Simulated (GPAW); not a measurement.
**1T-SnS2 monolayer: simulated STM images**

Aim: Tersoff-Hamann images of 1T-SnS2 monolayer at several biases.

Method: GPAW, PAW setups; layer in a repeated cell with vacuum, relaxation of atoms and in-plane cell, in the first sound run; inputs show where later runs differ, in GPAW 26.7.0.

## (1) The structure

The cell holds 3 atoms: 2 S and 1 Sn. Its edges and angles: a = 3.700 Å, b = 3.700 Å, c = 17.815 Å, α = 90.0°, β = 90.0°, γ = 120.0°. Vacuum lies along c.

## (2) Relaxation

Forces are removed first; all later runs use this geometry.

Input file run.py:

```python
import json
import numpy as np
from ase import Atoms
from ase.filters import FrechetCellFilter
from ase.optimize import BFGS
from gpaw import GPAW, PW

slab = Atoms(
    ['S', 'Sn', 'S'],
    positions=[
        [1.85000, 1.06810, 8.00000],
        [0.00000, 0.00000, 8.90758],
        [-0.00000, 2.13620, 9.81517]],
    cell=[[3.7, 0.0, 0.0], [-1.85, 3.20429, 0.0], [0.0, 0.0, 17.8152]],
    pbc=[True, True, True])

slab.calc = GPAW(mode=PW(600), xc='PBE', kpts={'size': (9, 9, 1), 'gamma': True},
                 occupations={'name': 'fermi-dirac', 'width': 0.05}, nbands='200%',
                 convergence={'density': 1e-05}, maxiter=200,
                 symmetry={'tolerance': 1e-3}, txt='slab.txt')
result = {}
# The in-plane cell is free; stress needs a cell that repeats along all three vectors
path = []
opt = BFGS(FrechetCellFilter(slab, mask=[1, 1, 0, 0, 0, 1]), maxstep=0.2)
opt.attach(lambda: path.append((slab.get_potential_energy(), slab.positions.tolist(), slab.get_forces().tolist())))
result['relaxed'] = bool(opt.run(fmax=0.02, steps=45))
result['path'] = path
result['cell'] = slab.cell.tolist()
print('in-plane lattice', slab.cell.cellpar().round(4)[[0, 1, 5]])
energy = slab.get_potential_energy()
fermi = slab.calc.get_fermi_level()
v = slab.calc.get_electrostatic_potential().mean((0, 1)) - fermi
n = slab.calc.get_pseudo_density().mean((0, 1))
L = slab.cell[2, 2]
z = np.arange(len(v)) * L / len(v)
low, high = slab.positions[:, 2].min(), slab.positions[:, 2].max()
below, above = np.interp([low - 5.8, high + 5.8], z, v)
slopes = [np.interp(x, z, np.gradient(v, z)) for x in (low - 5.8, high + 5.8)]
eps = np.array([[slab.calc.get_eigenvalues(k, s) for k in range(len(slab.calc.get_ibz_k_points()))]
                for s in range(slab.calc.get_number_of_spins())]) - fermi
top, bottom = eps[eps < 0].max(), eps[eps > 0].min()
dipole = slab.get_dipole_moment()[2]
print(f'energy {energy:.4f} eV, Fermi level {fermi:.4f} eV, dipole {dipole:.5f} e A')
print(f'potential 5.8 A off the faces, from the Fermi level: lower {below:.4f} eV, upper {above:.4f} eV')
print(f'slope of the potential there: lower {slopes[0]:.5f}, upper {slopes[1]:.5f} eV/A')
print(f'nearest levels on the mesh: {top:.4f} and {bottom:.4f} eV')
print('magnetic moment', round(slab.get_magnetic_moment(), 3))
result.update(energy=energy, fermi=fermi, dipole=dipole, below=below, above=above, slopes=slopes, edges=[top, bottom],
              z=z.tolist(), v=v.tolist(), n=n.tolist(), positions=slab.positions.tolist(),
              forces=slab.get_forces(apply_constraint=False).tolist(), moments=slab.get_magnetic_moments().tolist())
json.dump(result, open('result.json', 'w'))
```

Run with:

```
OMP_NUM_THREADS=1 OPENBLAS_NUM_THREADS=1 python run.py
```

Log:

```text
Step          Energy          fmax
BFGS:    0       -9.834187        6.318934
BFGS:    1      -11.568610        3.991327
BFGS:    2      -12.697415        1.819192
BFGS:    3      -12.902780        1.030487
BFGS:    4      -12.984520        1.038503
BFGS:    5      -13.068423        1.271000
BFGS:    6      -13.188915        1.284090
BFGS:    7      -13.304914        0.925837
BFGS:    8      -13.408449        0.331562
BFGS:    9      -13.419503        0.033237
BFGS:   10      -13.419699        0.001497
in-plane lattice [  3.6961   3.6961 120.    ]
energy -13.4197 eV, Fermi level -2.3491 eV, dipole -0.00028 e A
potential 5.8 A off the faces, from the Fermi level: lower 5.9891 eV, upper 5.9900 eV
slope of the potential there: lower -0.00029, upper -0.00027 eV/A
nearest levels on the mesh: -0.8409 and 0.8118 eV
magnetic moment 0.0
```

Run time: 6.5 min. Hardware: 1 thread of Arm Neoverse V2, shared host; peak memory 0.36 GiB.

Numbers from this step:

```yaml
dipole_along_the_normal: -2.78e-4 e·Å
levels_nearest_the_fermi_level_on_the_mesh: -0.8409, 0.8118 eV from the Fermi level
```

Table of electrostatic potential energy of an electron (without an applied field's), less the Fermi level, planar mean by z:

z (Å), electrostatic potential energy of an electron (without an applied field's), less the Fermi level, planar mean (eV) and a bar from the least value:
```
      0.0        6.0 ##############################
      0.5        6.0 ##############################
      1.0        6.0 ##############################
      1.5        6.0 ##############################
      2.0        6.0 ##############################
      2.5        6.0 ##############################
      3.0        6.0 ##############################
      3.5        6.0 ##############################
      4.0        6.0 ##############################
      4.5        6.0 ##############################
      5.0        6.0 ##############################
      5.5        5.9 ##############################
      6.0        5.5 #############################
      6.5        3.8 ###########################
      7.0       -3.3 #################
      7.5      -12.7 ####
      8.0       -5.1 ###############
      8.5      -10.1 ########
      9.0      -15.6 
      9.5       -6.7 ############
     10.0       -7.2 ############
     10.5      -11.6 ######
     11.0        0.4 ######################
     11.5        4.8 ############################
     12.0        5.7 ##############################
     12.5        5.9 ##############################
     13.0        6.0 ##############################
     13.5        6.0 ##############################
     14.0        6.0 ##############################
     14.5        6.0 ##############################
     15.0        6.0 ##############################
     15.5        6.0 ##############################
     16.0        6.0 ##############################
     16.5        6.0 ##############################
     17.0        6.0 ##############################
     17.5        6.0 ##############################
```

Pseudo valence density, planar mean against z:

```
z (Å)  pseudo valence density, planar mean (e/Å³)
    4                                      5.0e-5
    5                                     0.00110
    6                                      0.0252
    7                                       0.291
    8                                       0.388
    9                                        1.18
   10                                       0.392
   11                                       0.228
   12                                      0.0141
   13                                      6.2e-4
   14                                      2.8e-5
```

The relaxation lowered the energy of the cell by 3.59 eV (energies extrapolated to zero smearing; the optimiser's log prints free energies). The largest force left on a free atom is 0.0015 eV/Å.

(Continued in part 2 of 2.)

[Logs are printed without paths, hosts, clocks, repeated set-up lines and the standing remarks that a program may print on its own settings, such as how far it seeks lower states.]

[Hosts, paths, dates, database ids (printed as entryN), source tags and the programs' standing remarks are cut or masked in the printed files.]
